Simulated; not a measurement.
Entries from a set of simulations; values are calculated unless marked as measured.

```cif
data_sr
_symmetry_space_group_name_H-M 'P 1'
_symmetry_Int_Tables_number 1
_cell_length_a 6.0800
_cell_length_b 4.2992
_cell_length_c 48.0945
_cell_angle_alpha 90.000
_cell_angle_beta 90.000
_cell_angle_gamma 90.000
_cell_volume 1257.15
loop_
_atom_site_label
_atom_site_type_symbol
_atom_site_fract_x
_atom_site_fract_y
_atom_site_fract_z
_atom_site_occupancy
Sr1 Sr 0.00000 0.00000 0.18982 1
Sr2 Sr 0.50000 0.50000 0.23327 1
Sr3 Sr 0.00000 0.00000 0.27661 1
Sr4 Sr 0.50000 0.50000 0.32122 1
Sr5 Sr 0.00000 0.00000 0.36591 1
Sr6 Sr 0.50000 0.50000 0.41061 1
Sr7 Sr 0.00000 0.00000 0.45530 1
Sr8 Sr 0.50000 0.50000 0.50000 1
Sr9 Sr 0.00000 0.00000 0.54470 1
Sr10 Sr 0.50000 0.50000 0.58939 1
Sr11 Sr 0.00000 0.00000 0.63409 1
Sr12 Sr 0.50000 0.50000 0.67878 1
Sr13 Sr 0.00000 0.00000 0.72339 1
Sr14 Sr 0.50000 0.50000 0.76673 1
Sr15 Sr 0.00000 0.00000 0.81018 1
_calc_subject 'Surface bands of Sr(110), 15 layers'
_calc_method 'plane-wave DFT, PBE, built-in PAW (and 1 further level or step)'
_calc_program 'unnamed code'
_calc_settings_of_one_run 'cutoff 420 eV, 8×10×1 k-mesh, Fermi-Dirac occupations, smearing width 0.05 eV, surface Sr(110), 15 layers, PAW set soft 2'
_calc_cost '5 runs, 3.3 h in all on 4 threads of Arm Neoverse V1, shared host (the runs of this entry)'
_calc_notes 'The program’s warnings: xc potential rough in thin density. The slab has an inversion centre, so with spin-orbit coupling every level stays doubly degenerate, and a Rashba splitting of one face can’t be read off as a split pair. The in-plane lattice is held at a typed value, so part of the relaxation answers the strain against the functional’s own lattice constant. Image-potential states are missing at this level, since the potential falls off too fast in the vacuum.'
_calc_work_function '2.56 eV'
_calc_surface_weighted_level_nearest_the_fermi_level_at_s '-0.0437 eV'
_calc_surface_weighted_level_nearest_the_fermi_level_at_y '-0.469 eV'
_calc_surface_weighted_level_nearest_the_fermi_level_at_x '0.0281 eV'
```

[Logs are printed without paths, hosts, clocks, repeated set-up lines and the standing remarks that a program may print on its own settings, such as how far it seeks lower states.]

[Hosts, paths, dates, database ids (printed as entryN), source tags and the programs' standing remarks are cut or masked in the printed files.]

[Maps of the electrostatic potential energy from the program leave out the sawtooth potential of an applied field or a dipole correction, so their vacuum need not be flat; planar profiles and work functions include it.]
